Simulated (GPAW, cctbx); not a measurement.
# What do these deviations say about the bonding?

BC, P6_3/mmc (no. 194), a = 2.7269 Å, b = 2.7269 Å, c = 10.1055 Å, α = 90.00°, β = 90.00°, γ = 120.00°.

| atom | mult. | x | y | z |
| --- | --- | --- | --- | --- |
| C1 | 4 | 2/3 | 1/3 | 0.8434 |
| B1 | 4 | 0 | 0 | 0.8553 |

The start was made by putting kin elements into a known structure type; the compound need not exist, or be stable, in this form.

Absolute values of the static structure factors of the conventional cell from DFT (PBE, GPAW) against free spherical atoms, in electrons:

```csv
hkl,d (Å),free atoms,crystal
002,5.053,11.88,12.34
004,2.526,19.67,21.91
100,2.362,3.55,3.54
101,2.300,9.62,10.26
102,2.139,0.08,0.04
103,1.934,1.88,2.07
104,1.725,3.53,3.75
006,1.684,14.80,16.46
105,1.536,7.88,8.40
106,1.371,0.85,1.08
```

**Question.** Which way does charge move, and which reflections show it best?

Project each element's phase sum on the total phase. At low angle |F| should rise if density moves to atoms that scatter in phase and fall if it moves to atoms that scatter against it.

| hkl | C in phase | B in phase | change (e) | (%) |
| --- | --- | --- | --- | --- |
| 002 | +1.5 | +1.0 | +0.46 | +3.8 |
| 004 | +2.8 | +3.5 | +2.25 | +11.4 |
| 100 | -2.0 | +4.0 | 0.00 | -0.1 |
| 101 | +2.9 | 0.0 | +0.65 | +6.7 |
| 102 | +0.8 | -1.0 | -0.04 | - |
| 103 | +0.7 | 0.0 | +0.19 | +10.2 |
| 104 | -1.4 | +3.5 | +0.22 | +6.3 |
| 006 | +3.7 | +2.7 | +1.66 | +11.2 |

Low-angle reflections that set elements apart and change by more than 0.05 e: 101, 103 and 104. The real-space density gives Voronoi charges C -0.11, B +0.11 e. The signs that these charges predict hold for 101 and 103 and fail for 104, so the simple rule can't give the direction here. The reflections see the density near the nuclei and the atoms' change of size and shape; Voronoi cells count what crosses the midplanes.

What the underlying runs cost (BC), on shared hosts:

| program | run | level | atoms | k-mesh | cutoff | hardware | wall time |
| --- | --- | --- | --- | --- | --- | --- | --- |
| GPAW | relaxation | PBE | 8 | 7×7×2 | 670 eV | 4 MPI ranks of Arm Neoverse V1 | 2.1 min |
| GPAW | SCF and density | PBE | 8 | 8×8×2 | 550 eV | 4 MPI ranks of Arm Neoverse V1 | 8.8 s |
| cctbx | structure factors | – | – | – | – | 1 thread of Arm Neoverse V1 | 0.33 s |

Each time is that of one step. Some steps read the files of earlier runs, which need not all be listed here.

[Outputs are excerpts: Python notices, other lines and further rows are left out; steps that failed or that the build refused (PBEsol, TPSS) are not shown.]

[Logs are printed without paths, hosts, clocks, repeated set-up lines and the standing remarks that a program may print on its own settings, such as how far it seeks lower states.]
